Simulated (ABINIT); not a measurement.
```json
{"subject": "KBeI3 (Pm-3m): zone-centre phonons", "lattice_ang": [[5.337, 0.0, 0.0], [0.0, 5.337, 0.0], [0.0, 0.0, 5.337]], "atoms": [["K", 0.0, 0.0, 0.0], ["Be", 0.5, 0.5, 0.5], ["I", 0.5, 0.5, 0.0], ["I", 0.5, 0.0, 0.5], ["I", 0.0, 0.5, 0.5]], "method": "DFT LDA, scalar-relativistic, plane waves, PseudoDojo norm-conserving pseudopotentials", "program": "ABINIT 10.8.3", "settings_of_one_run": "cutoff 38 Ha, 4×4×4 k-mesh, nonlocal form spherical harmonics, fermi-dirac occupations, smearing width 0.01 Ha, q point (0, 0, 0), tolvrs 1.00e-10", "notes": "The structure was built from a prototype and need not be the compound’s stable phase. Spin-orbit coupling is left out, which can matter for the heavy elements here. In a metal the frequencies hang on the k mesh and the smearing, most of all near Kohn anomalies.", "results": {"space_group_after_relaxation": "Pm-3m", "volume_per_atom": "30.4 Å³", "highest_optical_zone_centre_mode_no_lo_to_term": "92.4 cm⁻¹", "lowest_optical_zone_centre_mode": "-252.7 cm⁻¹", "imaginary_optical_modes_at_the_zone_centre_no_q_mesh_in_this_session": "yes"}}
```

Measured cost of this study's runs, whether or not they are used above (ABINIT, LDA, KBeI3, 5 atoms, k-mesh 4×4×4), on shared hosts:

| run | cutoff | hardware | runs | wall time |
| --- | --- | --- | --- | --- |
| single point | 38 Ha | 4 MPI ranks of Arm Neoverse V2 | 2 | 24 to 39 s each |
| relax cell and atoms | 38 Ha | 4 MPI ranks of Arm Neoverse V2 | 1 | 2 min |
| relax cell and atoms | 47 Ha | 4 MPI ranks of Arm Neoverse V2 | 1 | 2.8 min |
| zone-centre linear response | 38 Ha | 4 MPI ranks of Arm Neoverse V2 | 1 | 3.9 min |
| zone-centre analysis | 38 Ha | 1 thread of Arm Neoverse V2 | 1 | 0.55 s |

Each time is that of one step. Some steps read the files of earlier runs, which need not all be listed here.

[Host names and launcher messages were left out of these logs when they were recorded.]

[Logs are printed without paths, hosts, clocks, repeated set-up lines and the standing remarks that a program may print on its own settings, such as how far it seeks lower states.]

[Hosts, paths, dates, database ids (printed as entryN), source tags and the programs' standing remarks are cut or masked in the printed files.]
